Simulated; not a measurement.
# EuAl4RhSi2: valence-band photoemission, part 3 of 5

Wanted: projected DOS of EuAl4RhSi2, weighted into photoemission and X-ray emission spectra, at several levels of theory.

DFT, PBEsol, plane-wave PAW, default files, scalar-relativistic (the session's first sound run).

So far, magnetization (μB): step 2 (self-consistent run, DOS and bands) 6.87.

### 4. Antiparallel moments

This step: DFT, PBEsol, plane-wave PAW, default files, scalar-relativistic.

The spectrum can hang on the magnetic order, so an antiparallel start is tried.

Input file input.yaml:

```yaml
crystal:
  lattice:
    - [4.176, 0.0, 0.0]
    - [0.0, 4.176, 0.0]
    - [0.0, 0.0, 8.289]
  atoms:
    - { symbol: Eu, position: [0.0, 0.0, 0.5], spin: 7.0 }
    - { symbol: Rh, position: [0.0, 0.0, 0.0], spin: -0.6 }
    - { symbol: Si, position: [0.5, 0.5, 0.6426] }
    - { symbol: Si, position: [0.5, 0.5, 0.3574] }
    - { symbol: Al, position: [0.5, 0.0, 0.832] }
    - { symbol: Al, position: [0.0, 0.5, 0.832] }
    - { symbol: Al, position: [0.5, 0.0, 0.168] }
    - { symbol: Al, position: [0.0, 0.5, 0.168] }
magnetization:
  spin_polarized: true
kpoints:
  mp_grid: { grid: [8, 8, 4] }
  band_path:
    path:
      - [[0.0, 0.0, 0.0], [0.0, 0.5, 0.0], [0.5, 0.5, 0.0], [0.0, 0.0, 0.0], [0.0, 0.0, 0.5], [0.0, 0.5, 0.5], [0.5, 0.5, 0.5], [0.0, 0.0, 0.5]]
      - [[0.0, 0.5, 0.0], [0.0, 0.5, 0.5]]
      - [[0.5, 0.5, 0.0], [0.5, 0.5, 0.5]]
    npoints: 10
scf:
  occupations: { method: fermi_dirac, width: 0.05 }
  n_extra_bands: 20
hamiltonian:
  xc: pbesol
  pseudopotentials: { kind: paw }
output:
  forces: true
  stress: true
  dos:
    projected: true
    de: 0.05
    e_range: [-30, 12]
    nscf_kmesh: { grid: [14, 14, 8] }
  fatbands: true
```

On the command line:

```bash
$ dft run input.yaml --threads 2 --pin off --max-ram 4096MiB --backend cpu --events-out ev --progress --plain --runs-dir out
```

Numbers of over 12 decimals in the logs are rounded to 6 here.

What it wrote:

```text
[...]
Crystal: 8 atoms, lattice volume = 144.552 Å³
Basis set: ecut = 420 eV, 2779 PW (Γ), exchange–correlation on 60×60×120 points (8 copies of the dense FFT grid, shifted against one another)
Bands: 47, of which v1, the nominal top of the filled ones, is band 27 counted from 1 (26 counted from 0)
Symmetry: 16 space group operations
[...]
k-points: 45 of 256
[...]
Starting moments: Σ|m| = 7.6 μB on 2 of 8 sites
[...]
SCF iter   1: F=—  HF=-18352.673431 eV  |F-HF|=—  |Δ(HF+E_count)|=         —  Δρ=5.17e-2 (↑4.66e-2 ↓5.17e-2)  dr2=2.93e1  dr2_m=6.19e-1  M=6.995 μB ∫|m|=7.236 μB  β_m=0.30  ethr=3.10e-3  ⟨swp⟩=6.8  Hψ=19561  notcnv=0  defer=128
[...]
SCF iter  13: F=-18349.228356 eV  HF=-18349.228356 eV  |F-HF|=1.82e-8  |Δ(HF+E_count)|=   2.30e-9  Δρ=2.52e-6 (↑2.52e-6 ↓1.00e-6)  dr2=1.77e-8  dr2_m=1.87e-9  M=6.872 μB ∫|m|=7.027 μB  ethr=3.21e-11  ⟨swp⟩=12.1  Hψ=24666  notcnv=0
SCF 1 converged in 13 iterations: F = -18349.228356 eV  dr2 = 1.77e-8
[...]
NSCF: frozen V_eff on 93 k-points
[...]
SCF converged after 13 iterations
Magnetization: 6.8720 μB (30.4360 up, 23.5640 down)
Absolute magnetization: 7.0278 μB (∫|ρ↑−ρ↓|, with the PAW one-centre terms)
[...]
Per-site moments (μB) at R_I (Å): [(6.697961, 1.312025), (0.000583608, 1.035280), (-0.010072, 0.975159), (-0.010072, 0.975159), (-0.00241814, 1.035280), (-0.00241814, 1.035280), (-0.00241814, 1.035280), (-0.00241814, 1.035280)]
Free energy (F): -18349.228356 eV
[...]
Internal energy: -18349.205186 eV  (E = F + TS)
E sigma→0 (E₀):  -18349.216771 eV
Entropy (-TS):   -0.023170 eV (-2.896 meV/atom)
Fermi energy:    10.364352 eV
[...]
--- Forces (eV/Å), atoms counted from 1 ---
  atom   1  Eu    -0.00000000     0.00000000     0.00000000
  atom   2  Rh     0.00000000     0.00000000     0.00000000
  atom   3  Si     0.00000000     0.00000000    -0.15446145
  atom   4  Si     0.00000000     0.00000000     0.15446145
  atom   5  Al     0.00000000     0.00000000     0.00412388
  atom   6  Al     0.00000000     0.00000000     0.00412388
  atom   7  Al     0.00000000     0.00000000    -0.00412388
  atom   8  Al     0.00000000     0.00000000    -0.00412388
  max |Σ_I F_I| component: 2.78e-17 eV/Å
--- Stress (GPa, compression-positive) ---
       -2.307752       0.000000       0.000000
        0.000000      -2.307752       0.000000
        0.000000       0.000000      -3.042606
  P = ⅓ Tr σ = -2.5527 GPa (-25.527 kbar)
--- Band table (eV; the first three rows and the last of 90) ---
  k-point 0 ↑: bands = [... 23 lower, 9.5196, 9.7026, 9.7026, 9.8768, 9.9783, 9.9783, 10.0218, 10.7566, ... 16 higher]
  k-point 1 ↑: bands = [... 23 lower, 9.5760, 9.8266, 9.8266, 9.8773, 10.0326, 10.0326, 10.0445, 10.6993, ... 16 higher]
  k-point 2 ↑: bands = [... 23 lower, 9.8636, 9.8636, 9.8777, 9.9139, 10.0883, 10.0890, 10.0890, 11.0453, ... 16 higher]
  k-point 44 ↓: bands = [... 23 lower, 8.0718, 10.9224, 11.8796, 11.8796, 13.6995, 14.0566, 14.3961, 14.3961, ... 16 higher]
```

Run time: 3.1 min. Hardware: 2 threads of Arm Neoverse N1, shared host; peak memory 1.2 GiB.

Electronic bands along the path, in eV, zero at the Fermi level; # counts the bands kept:

| point | up #21 | up #22 | up #23 | up #24 | down #14 | down #15 | down #16 | down #17 |
| --- | --- | --- | --- | --- | --- | --- | --- | --- |
| Γ | -0.41 | -0.36 | 0.37 | 0.45 | -1.24 | -1.24 | -0.06 | 0.43 |
| halfway | -0.39 | -0.18 | 0.12 | 0.18 | -1.12 | -0.92 | 0.01 | 0.13 |
| X | -0.13 | -0.03 | 0.55 | 0.70 | -0.96 | 0.18 | 0.33 | 0.45 |
| halfway | -0.46 | -0.45 | -0.38 | 0.73 | -2.34 | -1.26 | -1.25 | 0.64 |
| M | -0.51 | -0.45 | -0.44 | 0.95 | -2.51 | -2.45 | -2.32 | 0.71 |
| halfway | -0.47 | -0.45 | -0.32 | 1.28 | -1.23 | -0.98 | -0.69 | 1.42 |
| Γ | -0.41 | -0.36 | 0.37 | 0.45 | -1.24 | -1.24 | -0.06 | 0.43 |
| halfway | -0.35 | -0.34 | 0.31 | 0.61 | -1.42 | -0.98 | 0.15 | 0.55 |
| Z | -0.30 | -0.30 | 0.66 | 0.79 | -1.51 | -0.20 | 0.35 | 0.83 |
| halfway | -0.41 | -0.34 | 0.29 | 0.86 | -0.92 | -0.83 | 0.04 | 0.92 |
| R | -0.38 | -0.06 | 0.02 | 0.12 | -1.87 | -0.59 | 0.08 | 0.30 |
| halfway | -0.49 | -0.45 | -0.40 | 0.97 | -2.09 | -2.01 | -0.69 | 0.99 |
| A | -0.51 | -0.45 | -0.45 | 0.68 | -2.49 | -2.49 | -2.31 | 0.54 |
| halfway | -0.42 | -0.39 | -0.32 | 1.15 | -1.44 | -1.05 | -0.68 | 1.34 |
| Z | -0.30 | -0.30 | 0.66 | 0.79 | -1.51 | -0.20 | 0.35 | 0.83 |
| jump to X | -0.13 | -0.03 | 0.55 | 0.70 | -0.96 | 0.18 | 0.33 | 0.45 |
| halfway | -0.23 | -0.06 | 0.11 | 0.18 | -0.80 | -0.77 | 0.23 | 0.30 |
| R | -0.38 | -0.06 | 0.02 | 0.12 | -1.87 | -0.59 | 0.08 | 0.30 |
| jump to M | -0.51 | -0.45 | -0.44 | 0.95 | -2.51 | -2.45 | -2.32 | 0.71 |
| halfway | -0.51 | -0.45 | -0.44 | 0.78 | -2.58 | -2.58 | -2.32 | 0.60 |
| A | -0.51 | -0.45 | -0.45 | 0.68 | -2.49 | -2.49 | -2.31 | 0.54 |

Of the projections kept (Eu s, Eu d, Eu f, Rh s, Rh d, Si s, Si p, Al s, Al p, not projected), the largest for each band there; the rest of the weight can lie on other orbitals:

| point | up #21 | up #22 | up #23 | up #24 | down #14 | down #15 | down #16 | down #17 |
| --- | --- | --- | --- | --- | --- | --- | --- | --- |
| Γ | Eu f 0.96 | Eu f 0.93 | Si s 0.19 | Al s 0.52 | Si p 0.43 | Si p 0.43 | Al s 0.63 | Si p 0.46 |
| X | Eu f 0.65 | Eu d 0.34 | Al p 0.88 | Al p 0.44 | Si p 0.58 | Al p 0.32 | Al p 0.50 | Al p 0.93 |
| M | Eu f 1.00 | Eu f 1.00 | Eu f 0.99 | Si s 0.45 | Rh d 0.59 | Al p 0.95 | Rh d 0.84 | Si s 0.43 |
| Γ | Eu f 0.96 | Eu f 0.93 | Si s 0.19 | Al s 0.52 | Si p 0.43 | Si p 0.43 | Al s 0.63 | Si p 0.46 |
| Z | Eu f 0.87 | Eu f 0.87 | Al p 0.40 | Al s 0.54 | Eu d 0.55 | Si p 0.37 | Al s 0.56 | Al p 0.43 |
| R | Eu f 0.91 | Al p 0.69 | Eu f 0.47 | Eu d 0.36 | Si p 0.34 | Si p 0.57 | Al p 0.76 | Eu d 0.31 |

No antiparallel state was reached: this cell holds a single atom with a sizeable moment, so it can't carry such an order.

### 5. With a Hubbard U

This step: DFT, PBEsol+U, plane-wave PAW, default files, scalar-relativistic.

Semilocal functionals spread d and f electrons too much; a Hubbard U localises them.

Changes to input.yaml since step 4:

```diff
@@ -7,3 +7,3 @@
     - { symbol: Eu, position: [0.0, 0.0, 0.5], spin: 7.0 }
-    - { symbol: Rh, position: [0.0, 0.0, 0.0], spin: -0.6 }
+    - { symbol: Rh, position: [0.0, 0.0, 0.0], spin: 0.6 }
     - { symbol: Si, position: [0.5, 0.5, 0.6426] }
@@ -30,2 +30,3 @@
   pseudopotentials: { kind: paw }
+  hubbard: [{ species: Rh, l: d, u_eff: 2 }, { species: Eu, l: f, u_eff: 6 }]
 output:
```

What it wrote:

```text
[...]
Rh: projections on atomic orbitals take those of the free atom [Ar 3d10] 4s2 4p6 4d8 5s1, of charge +0.00 (hamiltonian.pseudopotentials.projection_atoms); the dataset's partial waves leave at most 8.9e-6 of an orbital's norm unspanned inside its sphere
Si: projections on atomic orbitals take those of the free atom [Ne] 3s2 3p2, of charge +0.00 (hamiltonian.pseudopotentials.projection_atoms); the dataset's partial waves leave at most 6.1e-8 of an orbital's norm unspanned inside its sphere
Al: projections on atomic orbitals take those of the free atom [Ne] 3s2 3p1, of charge +0.00 (hamiltonian.pseudopotentials.projection_atoms); the dataset's partial waves leave at most 3.3e-8 of an orbital's norm unspanned inside its sphere
[...]
Crystal: 8 atoms, lattice volume = 144.552 Å³
Basis set: ecut = 420 eV, 2779 PW (Γ), exchange–correlation on 60×60×120 points (8 copies of the dense FFT grid, shifted against one another)
Bands: 47, of which v1, the nominal top of the filled ones, is band 27 counted from 1 (26 counted from 0)
Symmetry: 16 space group operations
[...]
k-points: 45 of 256
[...]
Starting moments: Σ|m| = 7.6 μB on 2 of 8 sites
[...]
SCF iter   1: F=—  HF=-18350.648439 eV  |F-HF|=—  |Δ(HF+E_count)|=         —  Δρ=1.84e-1 (↑1.84e-1 ↓1.33e-1)  dr2=5.24e1  dr2_m=2.99e1  M=7.806 μB ∫|m|=8.075 μB  β_m=0.30  ethr=3.10e-3  ⟨swp⟩=7.2  Hψ=19787  notcnv=0  defer=87
[...]
SCF iter  15: F=-18347.577102 eV  HF=-18347.577102 eV  |F-HF|=9.49e-8  |Δ(HF+E_count)|=   2.78e-8  Δρ=3.08e-6 (↑2.35e-6 ↓3.08e-6)  dr2=8.23e-8  dr2_m=2.45e-9  M=7.016 μB ∫|m|=7.190 μB  ethr=1.85e-10  ⟨swp⟩=14.7  Hψ=27715  notcnv=0
SCF 1 converged in 15 iterations: F = -18347.577102 eV  dr2 = 8.23e-8
[...]
SCF converged after 15 iterations
Magnetization: 7.0159 μB (30.5080 up, 23.4920 down)
Absolute magnetization: 7.1908 μB (∫|ρ↑−ρ↓|, with the PAW one-centre terms)
[...]
Per-site moments (μB) at R_I (Å): [(6.877100, 1.312025), (-0.000567016, 1.035280), (-0.013085, 0.975159), (-0.013085, 0.975159), (-0.00429163, 1.035280), (-0.00429163, 1.035280), (-0.00429163, 1.035280), (-0.00429163, 1.035280)]
Free energy (F): -18347.577102 eV
[...]
Internal energy: -18347.561714 eV  (E = F + TS)
E sigma→0 (E₀):  -18347.569408 eV
Entropy (-TS):   -0.015388 eV (-1.924 meV/atom)
Fermi energy:    10.288859 eV
[...]
--- Forces (eV/Å), atoms counted from 1 ---
  atom   1  Eu    -0.00000000     0.00000000     0.00000000
  atom   2  Rh     0.00000000     0.00000000     0.00000000
  atom   3  Si     0.00000000     0.00000000     0.00138266
  atom   4  Si     0.00000000     0.00000000    -0.00138266
  atom   5  Al     0.00000000     0.00000000     0.02816265
  atom   6  Al    -0.00000000     0.00000000     0.02816265
  atom   7  Al     0.00000000     0.00000000    -0.02816265
  atom   8  Al    -0.00000000     0.00000000    -0.02816265
  max |Σ_I F_I| component: 1.39e-17 eV/Å
--- Stress (GPa, compression-positive) ---
       -1.738694       0.000000       0.000000
        0.000000      -1.738694       0.000000
        0.000000       0.000000      -1.904280
  P = ⅓ Tr σ = -1.7939 GPa (-17.939 kbar)
--- Band table (eV; the first three rows and the last of 90) ---
  k-point 0 ↑: bands = [... 23 lower, 8.1201, 8.4209, 8.4209, 8.5960, 8.8292, 8.9806, 8.9806, 10.6260, ... 16 higher]
  k-point 1 ↑: bands = [... 23 lower, 8.1464, 8.2236, 8.2236, 8.7308, 9.0011, 9.0011, 9.4729, 10.6898, ... 16 higher]
  k-point 2 ↑: bands = [... 23 lower, 8.1070, 8.1224, 8.1812, 8.6412, 9.0126, 9.0126, 10.0903, 11.0236, ... 16 higher]
  k-point 44 ↓: bands = [... 23 lower, 7.8940, 10.8134, 11.9289, 11.9289, 13.7649, 14.1581, 14.7560, 15.3374, ... 16 higher]
Occupation matrices written to <dir>
```

Run time: 3.5 min. Hardware: 2 threads; peak memory 1.7 GiB; 6.7 min of CPU time.

This step gave:

```
free energy                                    : -18347.5771 eV
energy at zero smearing                        : -18347.5694 eV
smearing term TS                               : 0.01539 eV
Fermi energy                                   : 10.29 eV
magnetization                                  : 7.016 μB
absolute magnetization                         : 7.191 μB
site moments                                   : 6.877, -5.67e-4, -0.01308, -0.01308, -0.004292, -0.004292, -0.004292, -0.004292 μB
pressure                                       : -1.794 GPa
share of occupied states in no projected shell : 0.0069 of the occupied states in the window
DOS at the Fermi level                         : 1.604 states/eV/cell
```

The electronic bands at the labelled points (eV, zero at the Fermi level; # counts the bands kept):

| point | up #21 | up #22 | up #23 | up #24 | down #14 | down #15 | down #16 | down #17 |
| --- | --- | --- | --- | --- | --- | --- | --- | --- |
| Γ | -1.32 | -1.32 | 0.32 | 0.42 | -1.25 | -1.21 | 0.05 | 0.56 |
| halfway | -1.02 | -0.65 | 0.05 | 0.20 | -1.10 | -0.87 | 0.11 | 0.24 |
| X | -0.62 | 0.05 | 0.60 | 0.67 | -0.91 | 0.23 | 0.48 | 0.55 |
| halfway | -2.04 | -1.26 | -1.12 | 0.72 | -2.43 | -1.29 | -1.16 | 0.68 |
| M | -2.16 | -2.15 | -2.06 | 0.93 | -2.64 | -2.63 | -2.35 | 0.79 |
| halfway | -1.27 | -0.84 | -0.76 | 1.39 | -1.20 | -0.90 | -0.72 | 1.53 |
| Γ | -1.32 | -1.32 | 0.32 | 0.42 | -1.25 | -1.21 | 0.05 | 0.56 |
| halfway | -1.30 | -0.83 | 0.38 | 0.52 | -1.32 | -0.92 | 0.26 | 0.62 |
| Z | -1.29 | -0.21 | 0.72 | 0.75 | -1.42 | -0.13 | 0.47 | 0.91 |
| halfway | -0.92 | -0.72 | 0.21 | 0.90 | -0.83 | -0.75 | 0.16 | 0.97 |
| R | -1.52 | -0.32 | 0.06 | 0.21 | -1.89 | -0.57 | 0.18 | 0.37 |
| halfway | -2.06 | -1.90 | -0.73 | 1.01 | -2.16 | -1.91 | -0.72 | 1.09 |
| A | -2.16 | -2.15 | -2.10 | 0.60 | -2.63 | -2.41 | -2.41 | 0.51 |
| halfway | -1.34 | -0.85 | -0.67 | 1.25 | -1.35 | -0.98 | -0.65 | 1.43 |
| Z | -1.29 | -0.21 | 0.72 | 0.75 | -1.42 | -0.13 | 0.47 | 0.91 |
| jump to X | -0.62 | 0.05 | 0.60 | 0.67 | -0.91 | 0.23 | 0.48 | 0.55 |
| halfway | -0.64 | -0.47 | 0.20 | 0.26 | -0.73 | -0.71 | 0.34 | 0.37 |
| R | -1.52 | -0.32 | 0.06 | 0.21 | -1.89 | -0.57 | 0.18 | 0.37 |
| jump to M | -2.16 | -2.15 | -2.06 | 0.93 | -2.64 | -2.63 | -2.35 | 0.79 |
| halfway | -2.15 | -2.14 | -2.13 | 0.71 | -2.63 | -2.51 | -2.51 | 0.61 |
| A | -2.16 | -2.15 | -2.10 | 0.60 | -2.63 | -2.41 | -2.41 | 0.51 |

Of the projections kept (Eu s, Eu d, Eu f, Rh s, Rh d, Si s, Si p, Al s, Al p, not projected), the largest for each band there; the rest of the weight can lie on other orbitals:

| point | up #21 | up #22 | up #23 | up #24 | down #14 | down #15 | down #16 | down #17 |
| --- | --- | --- | --- | --- | --- | --- | --- | --- |
| Γ | Si p 0.42 | Si p 0.42 | Al s 0.64 | Si s 0.20 | Si p 0.44 | Eu d 0.57 | Al s 0.65 | Si p 0.48 |
| X | Si p 0.49 | Al p 0.32 | Al p 0.93 | Al p 0.51 | Si p 0.58 | Al p 0.33 | Al p 0.52 | Al p 0.94 |
| M | Eu f 0.99 | Eu f 1.00 | Eu f 0.73 | Si s 0.47 | Al p 0.52 | Rh d 0.81 | Al p 0.95 | Si s 0.45 |
| Γ | Si p 0.42 | Si p 0.42 | Al s 0.64 | Si s 0.20 | Si p 0.44 | Eu d 0.57 | Al s 0.65 | Si p 0.48 |
| Z | Si p 0.47 | Si p 0.34 | Al s 0.62 | Al p 0.38 | Eu d 0.52 | Si p 0.37 | Al s 0.61 | Al p 0.40 |
| R | Eu f 0.32 | Si p 0.52 | Al p 0.71 | Eu d 0.34 | Si p 0.37 | Si p 0.58 | Al p 0.77 | Eu d 0.29 |

The DOS has structure finer than the step of the table below, so its rows give means over 1 eV, whole bins alone (the curve runs from -21.0 to 5.78 eV). Peaks (eV: height): total -19.4: 17.5, -17.1: 11.6, -2.2: 26.3, 4.6: 6.13; Rh 4d -5.4: 1.23, -3.9: 4.60, -3.0: 3.58; Al 3p -4.6: 1.54, -4.3: 1.56, -3.9: 1.70, 4.6: 1.80; Eu 4f -2.2: 22.5; Si 3p -5.8: 1.32, -4.6: 0.677, -2.8: 1.95, 1.1: 0.787.

* holds the states left over by the projection beside any projected weight of its own, shared among the starred shells. Table of DOS by E, zero at the Fermi level; means over each step; 7 of 13 lines; values in states/eV/cell:

| E (eV) | total | Rh 4d | Al 3p | Eu 4f | Si 3p | Al 3s | Si 3s |
| --- | --- | --- | --- | --- | --- | --- | --- |
| -20 | 0.620 | 1.4e-5 | 0.00811 | 2.5e-5 | 0.0119 | 8.7e-4 | 0.00291 |
| -19 | 2.38 | 7.1e-5 | 0.0243 | 1.1e-4 | 0.0276 | 0.00256 | 0.00400 |
| -18 | 0 | 0 | 0 | 0 | 0 | 0 | 0 |
| -17 | 3.00 | 1.5e-4 | 0.0472 | 1.1e-4 | 0.0564 | 0.00581 | 0.0129 |
| -16 | 0 | 0 | 0 | 0 | 0 | 0 | 0 |
| -15 | 0 | 0 | 0 | 0 | 0 | 0 | 0 |
| -14 | 0 | 0 | 0 | 0 | 0 | 0 | 0 |
| -13 | 0 | 0 | 0 | 0 | 0 | 0 | 0 |
| -12 | 0 | 0 | 0 | 0 | 0 | 0 | 0 |
| -11 | 0.272 | 1.2e-4 | 0.0379 | 7.0e-5 | 0.00391 | 0.0574 | 0.105 |
| -10 | 1.73 | 0.00546 | 0.375 | 0.00205 | 0.0687 | 0.236 | 0.773 |
| -9 | 1.45 | 0.0159 | 0.348 | 0.00125 | 0.170 | 0.287 | 0.415 |
| -8 | 0.929 | 0.0222 | 0.270 | 0.00296 | 0.137 | 0.157 | 0.211 |
| -7 | 1.38 | 0.0513 | 0.367 | 0.00354 | 0.232 | 0.363 | 0.135 |
| -6 | 3.37 | 0.502 | 0.652 | 0.0157 | 0.803 | 1.02 | 0.114 |
| -5 | 3.05 | 0.988 | 0.823 | 0.0159 | 0.440 | 0.446 | 0.155 |
| -4 | 5.69 | 3.12 | 1.40 | 0.0321 | 0.557 | 0.188 | 0.152 |
| -3 | 6.64 | 2.80 | 1.04 | 0.490 | 1.52 | 0.128 | 0.0895 |
| -2 | 10.1 | 0.825 | 1.19 | 6.26 | 1.06 | 0.179 | 0.0507 |
| -1 | 2.50 | 0.277 | 0.890 | 0.120 | 0.582 | 0.176 | 0.0489 |
| 0 | 1.97 | 0.114 | 0.833 | 0.0303 | 0.364 | 0.200 | 0.0513 |
| 1 | 3.74 | 0.236 | 1.02 | 0.0353 | 0.637 | 0.546 | 0.257 |
| 2 | 3.78 | 0.214 | 0.952 | 0.0240 | 0.387 | 0.642 | 0.154 |
| 3 | 4.66 | 0.174 | 1.27 | 0.0197 | 0.353 | 0.568 | 0.250 |
| 4 | 5.17 | 0.145 | 1.37 | 0.0242 | 0.432 | 0.580 | 0.279 |
| 5 | 5.26 | 0.117 | 1.52 | 0.0338 | 0.497 | 0.505 | 0.239 |

The two runs compared:

| quantity | this run | base run | difference |
| --- | --- | --- | --- |
| DOS at the Fermi level (states/eV/cell) | 1.604 | 2.3293 | -0.725 |

(Part 3 of 5 ends here.)

[Logs are printed without paths, hosts, clocks, repeated set-up lines and the standing remarks that a program may print on its own settings, such as how far it seeks lower states.]

[Hosts, paths, dates, database ids (printed as entryN), source tags and the programs' standing remarks are cut or masked in the printed files.]

[Maps of the electrostatic potential energy from the program leave out the sawtooth potential of an applied field or a dipole correction, so their vacuum need not be flat; work functions include it.]

[Peak lists hold at most the 14 tallest peaks of each spectrum; further lines can be left out.]
